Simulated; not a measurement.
# From LDA to G0W0: CsH (rocksalt (001) film, 5 layers), part 2 of 2

Wanted: the gap of CsH (rocksalt (001) film, 5 layers) with a many-body correction, and the time that it takes.

LDA, then G0W0 on it, plane waves, PAW. Known limits of the many-body steps: finite bands, screening cutoff and k mesh; no spin-orbit coupling in G0W0; screening cutoff under 40 eV in some runs.

So far. Step 2 (Relaxation): The program's warnings for this run: xc potential rough in thin density. Step 3 (The LDA band structure): Over mesh and path the gap is 1.957 eV, direct, at k = (0.500, 0.000, 0.000). The program's warnings for this run: xc potential rough in thin density.

### 4. The quasiparticle correction

G0W0 replaces the xc potential by a self-energy built once from the orbitals of the start. Levels are corrected in the window of bands that the input names, at points of the mesh.

This step: G0W0 on LDA, plane waves, PAW.

The input, input.yaml:

```yaml
crystal:
  lattice:
    - [4.5085128368, 0.0, 0.0]
    - [0.0, 4.5085128368, 0.0]
    - [0.0, 0.0, 47.4]
  atoms:
    - { symbol: Cs, position: [0.0, 0.0, 0.3722986079] }
    - { symbol: H, position: [0.5, 0.5, 0.3735148479] }
    - { symbol: Cs, position: [0.5, 0.5, 0.4362516392] }
    - { symbol: H, position: [0.0, 0.0, 0.4354455591] }
    - { symbol: Cs, position: [0.0, 0.0, 0.5] }
    - { symbol: H, position: [0.5, 0.5, 0.5] }
    - { symbol: Cs, position: [0.5, 0.5, 0.5637483608] }
    - { symbol: H, position: [0.0, 0.0, 0.5645544409] }
    - { symbol: Cs, position: [0.0, 0.0, 0.6277013921] }
    - { symbol: H, position: [0.5, 0.5, 0.6264851521] }
  periodic: [true, true, false]
kpoints:
  mp_grid: { grid: [4, 4, 1] }
hamiltonian:
  xc: lda
scf:
  occupations: { method: fixed }
  convergence: { dr2_threshold: 1.0e-10 }
gw:
  n_empty_bands: 660
  ecut_chi: 45.0
  qp_bands: [v3, c3]
  qp_kpoints: band_edges
  screening: { model: contour_deformation }
```

Command:

```bash
$ dft run input.yaml --threads 4 --pin off --max-ram 17510MiB --backend cpu --events-out ev --progress --plain --runs-dir out
```

Numbers of over 12 decimals in the logs are rounded to 6 here.

What it wrote:

```text
[...]
Crystal: 10 atoms, lattice volume = 963.485 Å³
Basis set: ecut = 420 eV, 18927 PW (Γ)
Bands: 35, of which v1, the nominal top of the filled ones, is band 25 counted from 1 (24 counted from 0)
Symmetry: 16 space group operations
[...]
k-points: 6 of 16
[...]
SCF iter   1: F=—  HF=-27604.185665 eV  |F-HF|=—  |Δ(HF+E_count)|=         —  Δρ=4.39e-3  dr2=2.08e-1  ethr=1.77e-3  ⟨swp⟩=7.7  Hψ=1037  notcnv=0  defer=46
[...]
SCF iter  10: F=-27604.119534 eV  HF=-27604.119534 eV  |F-HF|=2.55e-11  |Δ(HF+E_count)|=  2.69e-10  Δρ=5.17e-8  dr2=4.72e-11  ethr=1.00e-12  ⟨swp⟩=56.5  Hψ=2410  notcnv=0
SCF 1 converged in 10 iterations: F = -27604.119534 eV  dr2 = 4.72e-11
[...]
G₀W₀ screening: q 1/6
[... further progress lines ...]
SCF converged after 10 iterations
Free energy (F): -27604.119534 eV
[...]
Internal energy: -27604.119534 eV  (E = F + TS)
E sigma→0 (E₀):  -27604.119534 eV
Fermi energy:    -3.314176 eV
[...]
--- Band table (eV; the first three rows and the last of 6) ---
  k-point 0: bands = [... 21 lower, -4.7755, -4.6592, -4.4150, -4.3952, -0.7325 (-0.7339°), -0.7321 (-0.7334°), -0.6258 (-0.6258°), -0.2606 (-0.2606°), ... 6 higher]
  k-point 1: bands = [... 21 lower, -4.2561, -4.2539, -3.9756, -3.9157, -0.6931 (-0.6932°), -0.6284 (-0.6285°), -0.4671 (-0.4671°), -0.1975 (-0.1983°), ... 6 higher]
  k-point 2: bands = [... 21 lower, -3.8719, -3.6040, -3.4789, -3.3142, -1.3572, -1.3277, -0.8770, -0.8331, ... 6 higher]
  k-point 5: bands = [... 21 lower, -4.6163, -4.3291, -4.2161, -4.0591, -0.4288, -0.4288, -0.0096, -0.0096, ... 6 higher]
  ° read free of the cell's end (the report's vacuum.weakly_bound_levels)
--- G₀W₀: contour deformation, 6 samples at zero and on the imaginary axis and 1 off it, 16 q-points, 660 empty bands' worth ---
  eigenvalues of the whole cell's RPA ε∞ on this k-mesh (on a slab, of 1 + 4πα/V) = 1.2251, 1.7321, 1.7321; static W/v taken at q = 0 is 0.659031
  gw.qp_kpoints: band_edges: 6 of 6 stored k-points solved, in 2 passes; an edge of the gap read off the rows below is read off those points alone
    ik  band        ε_KS         Σx   Σc(E_QP)       V_xc       Z   E_QP_lin       E_QP  E_QP is
     0    23     -4.6592   -13.0588     2.4138    -9.5194  0.7215    -5.8567    -5.7848  root
     0    24     -4.4150   -13.0172     2.2882    -9.5831  0.7235    -5.6364    -5.5609  root
     0    25     -4.3952   -12.9522     2.1830    -9.6458  0.7259    -5.5923    -5.5185  root
     0    26     -0.7325    -1.2505    -1.3827    -3.1761  0.8747    -0.1829    -0.1896  root
     0    27     -0.7321    -1.2604    -1.3805    -3.1854  0.8742    -0.1808    -0.1876  root
     0    28     -0.6258    -3.3489    -3.3035    -7.8102  0.8071     0.5785     0.5320  root
     1    23     -4.2539   -13.3801     2.2655    -9.9954  0.7339    -5.4312    -5.3730  root
     1    24     -3.9756   -13.2726     2.1404    -9.9883  0.7351    -5.1820    -5.1195  root
     1    25     -3.9157   -13.1966     2.0202   -10.0594  0.7393    -5.0902    -5.0326  root
     1    26     -0.6931    -2.8245    -2.4320    -6.2008  0.8330     0.2771     0.2512  root
     1    27     -0.6284    -2.7395    -2.2190    -5.8434  0.8359     0.2786     0.2566  root
     1    28     -0.4671    -3.8032    -3.1506    -8.0639  0.8083     0.6856     0.6430  root
     2    23     -3.6040   -14.0385     2.0578   -10.8932  0.7528    -4.7326    -4.6915  root
     2    24     -3.4789   -13.6487     2.0531   -10.4374  0.7407    -4.6968    -4.6372  root
     2    25     -3.3142   -13.8836     2.0411   -10.7113  0.7467    -4.4951    -4.4454  root
     2    26     -1.3572    -3.7014    -3.0195    -7.8054  0.8177    -0.2392    -0.2727  root
     2    27     -1.3277    -3.6924    -2.9881    -7.7503  0.8175    -0.2256    -0.2579  root
     2    28     -0.8770    -3.6242    -2.9830    -7.7146  0.8151     0.2708     0.2304  root
     3    23     -4.0844   -13.5515     2.1066   -10.3325  0.7423    -5.2500    -5.1967  root
     3    24     -3.8849   -13.4141     2.1761   -10.0777  0.7339    -5.1099    -5.0452  root
     3    25     -3.7727   -13.4927     2.1006   -10.2530  0.7390    -4.9696    -4.9117  root
     3    26     -0.4146    -2.9141    -2.5622    -6.4648  0.8300     0.6035     0.5739  root
     3    27     -0.3665    -3.1284    -2.6165    -6.7448  0.8264     0.6636     0.6334  root
     3    28     -0.1193    -2.9239    -2.5575    -6.4750  0.8270     0.9074     0.8744  root
     4    23     -3.9936   -13.6191     2.1431   -10.3645  0.7450    -5.1533    -5.1051  root
     4    24     -3.8715   -13.2220     2.1676    -9.8844  0.7298    -5.1121    -5.0414  root
     4    25     -3.7160   -13.4454     2.1199   -10.1812  0.7377    -4.9187    -4.8603  root
     4    26     -0.5722    -3.9977    -3.1640    -8.3049  0.8097     0.6155     0.5710  root
     4    27     -0.5336    -3.9296    -3.1202    -8.1767  0.8106     0.6362     0.5933  root
     4    28     -0.2566    -3.8716    -3.2165    -8.2663  0.8056     0.9738     0.9216  root
     5    23     -4.3291   -13.3845     2.2666    -9.9861  0.7361    -5.5175    -5.4609  root
     5    24     -4.2161   -12.9404     2.3157    -9.4511  0.7173    -5.4750    -5.3897  root
     5    25     -4.0591   -13.2084     2.2476    -9.8067  0.7274    -5.2829    -5.2132  root
     5    26     -0.4288    -3.5821    -3.3009    -8.0702  0.8066     0.8082     0.7584  root
     5    27     -0.4288    -3.5821    -3.3009    -8.0702  0.8066     0.8082     0.7584  root
     5    28     -0.0096    -3.7688    -3.2425    -8.2296  0.8027     1.2710     1.2086  root
```

It took 7.2 min on 4 threads of Arm Neoverse V2, shared host; peak memory 8.9 GiB; 27 min of CPU time.

Numbers from this step:

```yaml
bands_summed: 685
plane_waves_in_the_screening_matrix: 703
q_points_in_the_mesh: 16
g0w0_gap_over_the_corrected_points: 4.173 eV
k_of_the_valence_top: 0, -0.5, 0
k_of_the_conduction_bottom: 0, -0.5, 0
starting_gap_on_the_mesh: 1.957 eV
z_at_the_valence_top: 0.7467
z_at_the_conduction_bottom: 0.8177
least_direct_g0w0_gap_over_the_corrected_points: 4.173 eV
```

Over all 6 irreducible mesh points the G0W0 gap is 4.173 eV, direct, at k = (0.000, -0.500, 0.000). The LDA gap of this run on the mesh is 1.957 eV. The two states that bound the G0W0 gap lie that far apart at the start, so the correction of the gap is 4.173 − 1.957 = +2.216 eV.

Labels follow the order of the start: v1 is the top filled band, c1 the lowest empty one; levels that stay degenerate share a row, the window can cut a multiplet, doubted levels are not marked in this list, bands outside the window were not corrected, and the list may be a part of the corrected levels. Levels before and after the correction, in eV, zero at the valence-band top of each column:

```csv
,conduction bottom,valence top
Kohn-Sham,1.96,0.00
G0W0,4.17,0.00
```

|  | level | occupation | energy (eV) |
| --- | --- | --- | --- |
| Kohn-Sham | (0 -0.5 0) v3 | 2 | -0.290 |
| Kohn-Sham | (0 -0.5 0) v2 | 2 | -0.165 |
| Kohn-Sham | (0 -0.5 0) v1 | 2 | 0.000 |
| Kohn-Sham | (0 -0.5 0) c1 | 0 | 1.957 |
| Kohn-Sham | (0 -0.5 0) c2 | 0 | 1.986 |
| Kohn-Sham | (0 -0.5 0) c3 | 0 | 2.437 |
| G0W0 | (0 -0.5 0) v3 | 2 | -0.246 |
| G0W0 | (0 -0.5 0) v2 | 2 | -0.192 |
| G0W0 | (0 -0.5 0) v1 | 2 | 0.000 |
| G0W0 | (0 -0.5 0) c1 | 0 | 4.173 |
| G0W0 | (0 -0.5 0) c2 | 0 | 4.187 |
| G0W0 | (0 -0.5 0) c3 | 0 | 4.676 |

The parts of the quasiparticle energy for the two states that bound the G0W0 gap, in eV on the run's own scale (QP = start + Σx + Σc − Vxc, with Σc at the quasiparticle energy):

```csv
edge,k,band,start,Σx,Σc,Vxc,Z,QP
valence top,"(0.000, -0.500, 0.000)",25,−3.314,−13.884,2.041,−10.711,0.747,−4.445
conduction bottom,"(0.000, -0.500, 0.000)",26,−1.357,−3.701,−3.019,−7.805,0.818,−0.273
```

### 5. Spin-orbit coupling

This run has two-component orbitals with spin-orbit coupling.

This step: DFT, LDA with spin-orbit coupling, plane waves, PAW.

input.yaml, the sections that differ from step 4:

```yaml
kpoints:
  mp_grid: { grid: [4, 4, 1] }
  band_path:
    path: [[0.0, 0.0, 0.0], [0.5, 0.0, 0.0], [0.5, 0.5, 0.0], [0.0, 0.5, 0.0]]
    npoints: 1
scf:
  occupations: { method: fixed }
  n_extra_bands: 14
magnetization:
  noncollinear: true
  spin_orbit: true
output:
  eigenvalues: true
  forces: true
  stress: true
  write_density: true
  write_potential: true
  elf: true
  volumetric_format: npy
# crystal, hamiltonian: as in step 4
# gw: removed
```

What it wrote:

```text
[...]
non-collinear run that drives no moment, with spin-orbit: no starting moment large enough to seed its density (crystal.atoms[].spin), no starting occupations that ask for one, no magnetisation constraint and no magnetic field, so the semilocal B_xc is pinned to zero
Crystal: 10 atoms, lattice volume = 963.485 Å³
Basis set: ecut = 420 eV, 18927 PW (Γ)
Bands: 64, of which v1, the nominal top of the filled ones, is band 50 counted from 1 (49 counted from 0)
Symmetry: 16 space group operations + 16 with time reversal
[...]
k-points: 6 of 16
Projection manifold: j_resolved (fully-relativistic pseudo-atomic orbitals)
[...]
SCF iter   1: F=—  HF=-27628.885956 eV  |F-HF|=—  |Δ(HF+E_count)|=         —  Δρ=2.43e-2  dr2=1.10e1  dr2_m=0.00e0 (ungated)  ethr=3.10e-3  |M|=0.00e0 ∫|m|=0.00e0 μB  |m|>n=0.0e0 m-floor=0.0e0 τ_xc=0.0e0  β_m=0.30  ⟨swp⟩=10.7  Hψ=1047  notcnv=0  defer=58
[...]
spin=Noncollinear: Resta preconditioning applied to the charge; magnetization (m_x, m_y, m_z) channels mix plain (no charge-response kernel on spin).
SCF iter   2: F=—  HF=-27625.850292 eV  |F-HF|=—  |Δ(HF+E_count)|=    3.04e0  Δρ=1.24e-2  dr2=3.41e0  dr2_m=0.00e0 (ungated)  ethr=3.10e-3  |M|=0.00e0 ∫|m|=0.00e0 μB  |m|>n=0.0e0 m-floor=0.0e0 τ_xc=0.0e0  β_m=0.48  ⟨swp⟩=4.0  Hψ=376  notcnv=0  defer=60
[...]
site 9: m = (+0.0000, +0.0000, +0.0000) μB, |m| = 0.0000 μB  (R = 1.23 Å)
Free energy (F): -27624.633059 eV
[...]
Internal energy: -27624.633059 eV  (E = F + TS)
E sigma→0 (E₀):  -27624.633059 eV
Fermi energy:    -3.314836 eV
[...]
--- Forces (eV/Å), atoms counted from 1 ---
  atom   1  Cs     0.00000000     0.00000000    -0.00103594
  atom   2  H      0.00000000     0.00000000    -0.00153522
  atom   3  Cs     0.00000000     0.00000000    -0.00048513
  atom   4  H      0.00000000     0.00000000    -0.00133369
  atom   5  Cs    -0.00000000     0.00000000     0.00000000
  atom   6  H      0.00000000     0.00000000     0.00000000
  atom   7  Cs     0.00000000     0.00000000     0.00048513
  atom   8  H      0.00000000     0.00000000     0.00133369
  atom   9  Cs     0.00000000     0.00000000     0.00103594
  atom  10  H      0.00000000     0.00000000     0.00153522
  max |Σ_I F_I| component: 3.45e-31 eV/Å
--- 2D stress c σ (N/m, compression-positive) ---
       -2.234770       0.000000       0.000000
        0.000000      -2.234770       0.000000
        0.000000       0.000000       0.000000
  P = ½ c Tr σ = -2.2348 N/m
--- Band table (eV; the first three rows and the last of 6) ---
  k-point 0: bands = [... 46 lower, -4.4161, -4.4161, -4.3951, -4.3951, -0.7353 (-0.7366°), -0.7353 (-0.7366°), -0.7348 (-0.7361°), -0.7348 (-0.7361°), ... 10 higher]
  k-point 1: bands = [... 46 lower, -3.9768, -3.9768, -3.9156, -3.9156, -0.6963 (-0.6964°), -0.6963 (-0.6964°), -0.6290 (-0.6292°), -0.6290 (-0.6292°), ... 10 higher]
  k-point 2: bands = [... 46 lower, -3.4803, -3.4803, -3.3148, -3.3148, -1.3573, -1.3573, -1.3279, -1.3279, ... 10 higher]
  k-point 5: bands = [... 46 lower, -4.2188, -4.2188, -4.0620, -4.0620, -0.4342, -0.4342, -0.4267, -0.4267, ... 10 higher]
  ° read free of the cell's end (the report's vacuum.weakly_bound_levels)
[key lines of the parts left out:]
SCF converged after 8 iterations
Magnetization: |M| = 0.0000 μB,  M = (+0.0000, +0.0000, +0.0000) μB
```

The job ended after 66 s (4 threads; peak memory 3.6 GiB).

Numbers from this step:

| Quantity | Value |
| --- | --- |
| gap | 1.958 eV |
| valence top at | X |
| conduction bottom at | X |
| least direct gap | 1.958 eV |
| cell height | 47.40 Å |
| thickness between outer atoms | 12.11 Å |
| ionisation potential (top face) | 3.315 eV |
| electron affinity (top face) | 1.357 eV |

Over mesh and listed points the gap is 1.958 eV, direct, at k = (0.500, 0.000, 0.000). LDA+SOC against LDA: 1.958 − 1.957 = +0.001 eV, with the same mesh, set of files (read in its fully relativistic form for the spin-orbit run) and cutoff, and both edges at the same k points. The spin-orbit run sees mesh and listed points alone, so its gap is an upper bound: the coupling can move an edge off these points, and the change over the zone, its sign included where it is small, is not known. The program's warnings for this run: xc potential rough in thin density.

### 6. The runs together

Each gap is the least one over the points named; times are wall times on shared hosts, not benchmarks. A G0W0 time includes the run's own self-consistent start. Runs with listed points see these and the mesh alone, so an edge that moves elsewhere is missed. Rows marked * are further runs, not shown as steps, whose inputs differ from the G0W0 step on the same start in the columns given; solver thresholds can differ too. Symmetry makes (0.500, 0.000, 0.000) and (0.000, -0.500, 0.000) one point.

```csv
level,mesh,"files, cutoff","bands summed, screening",points,gap (eV),valence top,conduction bottom,least direct gap (eV),time
LDA,4×4×1,"soft_2 PAW, 420 eV",-,mesh and path,1.957,"(0.500, 0.000, 0.000)","(0.500, 0.000, 0.000)",1.957,17 s
LDA+SOC,4×4×1,"soft_2 PAW, 420 eV",-,mesh and listed points,1.958,"(0.500, 0.000, 0.000)","(0.500, 0.000, 0.000)",1.958,66 s
G0W0@LDA*,4×4×1,"soft_2 PAW, 420 eV","298, 25 eV",all 6 irreducible mesh points,4.107,"(0.000, -0.500, 0.000)","(0.000, -0.500, 0.000)",4.107,1.9 min
G0W0@LDA,4×4×1,"soft_2 PAW, 420 eV","685, 45 eV",all 6 irreducible mesh points,4.173,"(0.000, -0.500, 0.000)","(0.000, -0.500, 0.000)",4.173,7.2 min
```

### 7. Summary of results

| Property | Result |
| --- | --- |
| LDA gap over mesh and path | 1.957 eV, direct, at k = (0.500, 0.000, 0.000) |
| G0W0@LDA gap over all 6 irreducible mesh points | 4.173 eV, direct, at k = (0.000, -0.500, 0.000) |
| LDA+SOC gap over mesh and listed points | 1.958 eV |
| GW settings | 4×4×1 mesh, 660 empty bands, screening to 45 eV |
| known limits | finite bands, screening cutoff and k mesh; no spin-orbit coupling in G0W0; screening cutoff under 40 eV in some runs |

Over all 6 irreducible mesh points the G0W0 gap is 4.173 eV, direct, at k = (0.000, -0.500, 0.000). The LDA gap of this run on the mesh is 1.957 eV. The two states that bound the G0W0 gap lie that far apart at the start, so the correction of the gap is 4.173 − 1.957 = +2.216 eV. The valence state moves by −4.445 − (−3.314) = −1.131 eV and the conduction state by −0.273 − (−1.357) = +1.084 eV, on the run's own scale; with 298 bands the edge states move by −0.962 and +1.188 eV, so the split between the edges depends on the bands and cutoff. Both edges that LDA shows over mesh and path lie at k points where levels were corrected. Levels at other points were not corrected, so a lower G0W0 gap elsewhere in the zone is not ruled out. From 298 bands and 25 eV to 685 bands and 45 eV the gap moves by 4.173 − 4.107 = +0.066 eV; bands and screening cutoff rise together, so their parts are not told apart. Two runs can't test a law of convergence, so the limit is not known. LDA+SOC against LDA: 1.958 − 1.957 = +0.001 eV, with the same mesh, set of files (read in its fully relativistic form for the spin-orbit run) and cutoff, and both edges at the same k points. The spin-orbit run sees mesh and listed points alone, so its gap is an upper bound: the coupling can move an edge off these points, and the change over the zone, its sign included where it is small, is not known. What spin-orbit coupling does to the G0W0 levels was not computed, so no sum with the G0W0 gap is formed. The G0W0 runs are scalar-relativistic. No pair of G0W0 runs that differ in the mesh alone is shown (4×4×1 is a supercell whose nearest images lie 18 Å apart), so the error from the mesh is not known here. G0W0 is shown with one set of atomic data (soft_2 PAW), so the error from the files is not known here. A screening cutoff under 40 eV is crude: G0W0@LDA with 298 bands at 25 eV.

[Paths, hosts, dates, memory and timing lines, banners, echoed tables and standing remarks are left out of the program output.]

[Logs are printed without paths, hosts, clocks, repeated set-up lines and the standing remarks that a program may print on its own settings, such as how far it seeks lower states.]

[Runs of the session that timed out or met a known fault of the program may be left out.]

[Cells called generated may have been cut or substituted from an entry of the Crystallography Open Database or the Materials Project.]

[Hosts, paths, dates, database ids (printed as entryN), source tags and the programs' standing remarks are cut or masked in the printed files.]
